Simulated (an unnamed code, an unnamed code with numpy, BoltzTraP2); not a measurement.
# CuAgBr2 (invented, CuAu-ordered zincblende type): band edges, effective masses and transport, part 4 of 4

Wanted: the gap, valleys, effective masses and constant-relaxation-time transport of CuAgBr2 (invented, CuAu-ordered zincblende type).

unnamed code; DFT LDA, scalar-relativistic, plane waves, PAW.

So far, gap on the ground-state mesh (eV): step 2 (a first look on a coarse mesh) 0.255; step 3 (rough relaxation) 0.325; step 4 (relaxation) 0.291; step 5 (tighter thresholds) 0.292; step 7 (effective masses) 0.292.

### 8. Transport from the interpolated bands (continued)

The density of states has structure finer than the step of the table below, so its rows give means over 0.1 eV, whole bins alone (the curve runs from -1.5 to 1.78 eV). Peaks (eV: height): -1.36: 10.5, -1.06: 9.10, -0.54: 6.28.

Table of density of states by energy, zero at the valence-band maximum; means over each step:

```
energy (eV)  density of states (states/eV/cell)
       -1.4                                6.31
       -1.3                                9.55
       -1.2                                8.68
       -1.1                                8.24
       -1.0                                7.73
       -0.9                                6.71
       -0.8                                5.91
       -0.7                                5.01
       -0.6                                5.40
       -0.5                                5.26
       -0.4                                3.40
       -0.3                                2.30
       -0.2                                1.62
       -0.1                               0.845
        0.0                               0.135
        0.1                                   0
        0.2                                   0
        0.3                             0.00275
        0.4                              0.0109
        0.5                              0.0198
        0.6                              0.0307
        0.7                              0.0440
        0.8                              0.0574
        0.9                              0.0738
        1.0                              0.0908
        1.1                               0.108
        1.2                               0.131
        1.3                               0.151
        1.4                               0.174
        1.5                               0.202
        1.6                               0.231
        1.7                               0.266
```

The hot, lightly doped rows show conduction by both carriers. Its onset is set by the gap, which a semilocal level does not get right.

Settings: bands on 14×14×10 points, 1386 star functions (5 a point), sums on 81×81×55; no shift of the gap.

The thermal density-of-states mass of electrons, 0.12 mₑ, differs from 0.090 mₑ from the curvature and the valley count: the sum on the mesh is rough for so light a band.

### 9. BoltzTraP2

A public code on the same bands checks the own sums.

This step: DFT LDA, scalar-relativistic, plane waves, PAW; rigid bands, constant relaxation time (BoltzTraP2 26.3.1).

The run is started by

```
> btp2 -vv -n 2 interpolate -m 10 -e -0.1 -E 0.1 boltztrap.boltztrap
> btp2 -vv -n 2 integrate interpolation.bt2 300:801:250
```

Numbers of over 12 decimals in the logs are rounded to 6 here.

Log:

```text
[... loader messages cut ...]
INFO    │ successfully loaded a VASP calculation
INFO    │ Fermi energy: 0.271232
INFO    │ Number of independent second-order linear response tensors: 2
INFO    │ Nvalence (before BANDANA) = 52.0
INFO    │ BANDANA output
INFO    │ 19 0.159941 0.203402 True
INFO    │ 20 0.159941 0.203402 True
INFO    │ 21 0.203929 0.214162 True
INFO    │ 22 0.208213 0.229021 True
INFO    │ 23 0.208442 0.262421 True
INFO    │ 24 0.214138 0.265860 True
INFO    │ 25 0.220097 0.265860 True
INFO    │ 26 0.276595 0.439197 True
INFO    │ 27 0.358839 0.447870 True
INFO    │ Nvalence (after BANDANA chops off low and high lying bands) = 14.0
INFO    │ there are 216 irreducible k points in the input
INFO    │ 2160 irreducible k points have been requested
INFO    │ 16 unique rotations
INFO    │ 34560 total k points in the sphere
INFO    │ 2523 irreducible k points have been generated
INFO    │ the interpolation took 0.278 s
INFO    │ about to save the results to <dir>
INFO    │ saving the results took 0.101 s
INFO    │ successfully loaded a BT2 calculation
INFO    │ Fermi energy: 0.271232
INFO    │ sucessfully loaded interpolation.bt2
INFO    │ rebuilding the bands took 0.477 s
INFO    │ computing the DOS took 0.28 s
INFO    │ smoothing the DOS took 0.000512 s
INFO    │ Temperatures: [300. 550. 800.]
INFO    │ Fermi level from DFT: 0.271232
INFO    │ Refined Fermi level: 0.271196
INFO    │ Intrinsic chemical potential for each T: [0.27119568 0.27506541 0.27706825]
INFO    │ Chemical potentials: [0.1834531  0.18392738 0.18440167 0.18487595 0.18535024 0.18582452
INFO    │  ...
INFO    │ computing the FD moments took 0.12 s
INFO    │ trace output file: interpolation.trace
INFO    │ conductivity/seebeck output file: interpolation.condtens
INFO    │ Hall coefficient output file: interpolation.halltens
INFO    │ JSON output file: interpolation.btj
```

Elapsed: 4.1 s, on 2 threads of Arm Neoverse V2, shared host; peak memory 0.58 GiB.

Resolved: 1.6 or more steps of the interpolation mesh to the thermal or Fermi wavevector, and some 400 points in the thermal shell; interpolated between the rows of .condtens and .halltens to the stated doping; y agrees with x. Transport, by row:

```
T (K)  doping (cm^-3, + holes)  mu - E_VBM (eV)  S x (uV/K)  S z (uV/K)  sigma/tau x (1/(Ω m s))  sigma/tau z (1/(Ω m s))  kappa_e/tau x (W/(m K s))  kappa_e/tau z (W/(m K s))  R_H xyz, B along z (cm³/C)  resolved by the mesh
  300                 -1.00e21            1.477        -3.5          -8                  5.74e19                  5.78e19                    3.98e14                    4.61e14                    -0.00587                   yes
  300                 -3.00e20            1.003         -14       -33.2                  2.46e19                  2.55e19                    1.70e14                    1.77e14                       -0.02                    no
  300                 -1.00e20           0.7228       -29.1       -25.5                  1.17e19                  1.16e19                    7.48e13                    7.03e13                     -0.0585                    no
  300                 -3.00e19           0.5272       -56.7       -54.5                  4.36e18                  4.36e18                    3.23e13                    3.11e13                      -0.214                    no
  300                 -1.00e19           0.4174       -95.6       -97.8                  1.79e18                  1.70e18                    1.18e13                    1.15e13                      -0.636                    no
  300                 -1.00e18           0.2976      -220.6      -219.7                  2.17e17                  2.06e17                    1.14e12                    1.09e12                       -6.26                    no
  300                  1.00e18           0.1106       573.8       575.8                  2.70e16                  2.23e16                    2.83e11                    2.69e11                        3.58                   yes
  300                  1.00e19           0.0499       388.8       393.4                  2.67e17                  2.20e17                    1.53e12                    1.45e12                       0.406                   yes
  300                  3.00e19           0.0192       296.6       302.7                  7.97e17                  6.54e17                    4.58e12                    4.33e12                       0.132                   yes
  300                  1.00e20          -0.0195       201.3       211.6                  2.59e18                  2.13e18                    1.55e13                    1.45e13                      0.0363                   yes
  300                  3.00e20          -0.0658       129.4       145.5                  7.14e18                  6.13e18                    4.68e13                    4.25e13                      0.0113                   yes
  300                  1.00e21          -0.1419        80.1        85.6                  2.02e19                  2.00e19                    1.43e14                    1.31e14                     0.00383                   yes
  550                 -1.00e21            1.474         -17         -18                  5.60e19                  5.98e19                    7.39e14                    8.11e14                    -0.00597                   yes
  550                 -3.00e20           0.9976       -31.1       -36.3                  2.39e19                  2.50e19                    3.15e14                    3.23e14                     -0.0204                   yes
  550                 -1.00e20           0.7148       -47.3       -48.3                  1.10e19                  1.07e19                    1.38e14                    1.37e14                     -0.0619                    no
  550                 -3.00e19           0.5145       -82.6       -82.1                  4.32e18                  4.24e18                    5.32e13                    5.12e13                      -0.213                    no
  550                 -1.00e19           0.3975      -136.8      -139.3                  1.70e18                  1.64e18                    2.00e13                    1.92e13                      -0.638                    no
  550                 -1.00e18            0.274        -217      -221.4                  3.27e17                  3.11e17                    1.12e13                    1.03e13                       -3.54                    no
  550                  1.00e18           0.2277      -105.6      -117.8                  1.74e17                  1.63e17                    1.77e13                    1.64e13                       -5.31                    no
  550                  1.00e19           0.1437       393.6         396                  2.58e17                  2.29e17                    1.41e13                    1.34e13                      -0.157                   yes
  550                  3.00e19           0.0909       381.4       390.6                  6.97e17                  6.17e17                    1.19e13                    1.08e13                       0.102                   yes
  550                  1.00e20           0.0296       292.5       302.6                  2.26e18                  2.01e18                    2.67e13                    2.30e13                      0.0367                   yes
  550                  3.00e20           -0.034       210.3       218.8                  6.49e18                  5.93e18                    7.59e13                    6.38e13                      0.0123                   yes
  550                  1.00e21          -0.1244       136.3       135.3                  1.97e19                  1.90e19                    2.37e14                    1.97e14                     0.00384                   yes
  800                 -1.00e21            1.469       -26.2         -27                  5.55e19                  5.98e19                    1.07e15                    1.15e15                      -0.006                   yes
  800                 -3.00e20           0.9893       -44.9       -48.5                  2.36e19                  2.46e19                    4.51e14                    4.64e14                     -0.0206                   yes
  800                 -1.00e20           0.7024       -68.3       -71.1                  1.07e19                  1.04e19                    1.95e14                    1.96e14                     -0.0633                   yes
  800                 -3.00e19           0.4965      -114.3      -114.9                  4.16e18                  4.06e18                    7.57e13                    7.38e13                      -0.213                    no
  800                 -1.00e19           0.3824      -155.2      -157.9                  1.84e18                  1.78e18                    5.07e13                    4.77e13                      -0.535                    no
  800                 -1.00e18           0.3126      -143.5      -149.8                  1.01e18                  9.67e17                    6.48e13                    5.98e13                      -0.947                    no
  800                  1.00e18           0.2961      -122.2        -130                  8.84e17                  8.45e17                    7.21e13                    6.64e13                       -1.03                    no
  800                  1.00e19           0.2437        30.1          17                  6.69e17                  6.28e17                    9.52e13                    8.81e13                      -0.957                   yes
  800                  3.00e19             0.18       276.8       267.7                  8.21e17                  7.53e17                    8.59e13                    7.98e13                      -0.217                   yes
  800                  1.00e20           0.0962       333.1       330.8                  2.11e18                  1.92e18                    6.18e13                    5.25e13                      0.0218                   yes
  800                  3.00e20           0.0124         264       260.8                  6.03e18                  5.52e18                    1.05e14                    8.02e13                      0.0121                   yes
  800                  1.00e21          -0.0964       179.3       169.3                  1.89e19                  1.75e19                    3.05e14                    2.25e14                     0.00383                   yes
```

Where its mesh resolves the carriers it lies within 5 µV/K of the own sums, in the mean over directions.

### 10. What came out

```
gap                                                      : 0.292 eV, direct
valence-band maximum                                     : Γ
conduction-band minimum                                  : Γ
electron masses (mₑ)                                     : 0.0843, 0.0843, 0.102
hole masses along [100], from the top branch down (mₑ)   : 4.14, 0.0942, 1.45
hole masses along [001], from the top branch down (mₑ)   : 1.05, 1.05, 0.129
Seebeck coefficient at 300 K, p-type 1e19 cm⁻³ (x, y, z) : 388, 388, 394 µV/K
```

**Reading.** CuAgBr2 (invented, CuAu-ordered zincblende type) has a direct gap of 0.29 eV at this level, from Γ to Γ, with conductivity masses of 0.089 mₑ (from the curvature) for electrons and 1.1 mₑ (thermal average) for holes. It turns non-parabolic quickly (2.5 per eV), so the mass rises with filling. The valence top is 2-fold degenerate, so holes have several branches whose masses depend on direction. At 1e20 cm⁻³ and 300 K the power factor over τ is larger for holes, by a factor of 15; equal relaxation times are assumed, which favours heavy bands. At low doping and high temperature, carriers excited across this gap cut the Seebeck coefficient and raise the Lorenz number. BoltzTraP2 and the finer own interpolation differ by 0 µV/K in the median over 7 shared points, 5 at most. Semilocal functionals usually give gaps that are too small, and light masses that are too light along with them. Spin–orbit coupling is left out, which can shift and split bands of the heavier elements. The structure was built on a prototype and is not known to exist; its stability against other structures was not tested.

[Launcher and loader lines and one remark on files are left out of these logs.]

[Logs are printed without paths, hosts, clocks, repeated set-up lines and the standing remarks that a program may print on its own settings, such as how far it seeks lower states.]

[Hosts, paths, dates, database ids (printed as entryN), source tags and the programs' standing remarks are cut or masked in the printed files.]
